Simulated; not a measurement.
Rows from a G0W0 calculation on GeH/GeH (chair bilayer) (G0W0 on PBEsol, plane waves, PAW; PAW set soft_1; 6×6×1 mesh, 511 empty bands, screening to 55 eV, PAW set soft_1 files), in eV. Spin-orbit coupling is left out.

```
row  k  band   start       Σx  Σc at the solution      Vxc
  A  Γ    c2  -3.438  -10.183              -3.100  -13.908
  B  Γ    v1  -4.831  -15.477               1.058  -14.165
  C  Γ    c1  -3.747  -10.797              -3.106  -14.624
```

**Question.** Give the quasiparticle energies and the shift of each level.

The quasiparticle equation reads E = start + Σx + Σc(E) − Vxc.

```
row  E (eV)  shift (eV)
  A  -2.813      +0.624
  B  -5.085      −0.254
  C  -3.026      +0.720
```

Limits: not at the basis limit; coarse mesh for a sheet; no spin-orbit coupling.

Measured cost: 9.6 min on 4 threads of Arm Neoverse V1, shared host (G0W0, PBEsol, GeH, 8 atoms, k-mesh 6×6×1, cutoff 420 eV, 511 empty bands, screening cutoff 55 eV, contour deformation).

[Paths, hosts, dates, memory and timing lines, banners, echoed tables and standing remarks are left out of the program output.]

[Logs are printed without paths, hosts, clocks, repeated set-up lines and the standing remarks that a program may print on its own settings, such as how far it seeks lower states.]

[Runs of the session that timed out or met a known fault of the program may be left out.]

[Cells called generated may have been cut or substituted from an entry of the Crystallography Open Database or the Materials Project.]

[Hosts, paths, dates, database ids (printed as entryN), source tags and the programs' standing remarks are cut or masked in the printed files.]
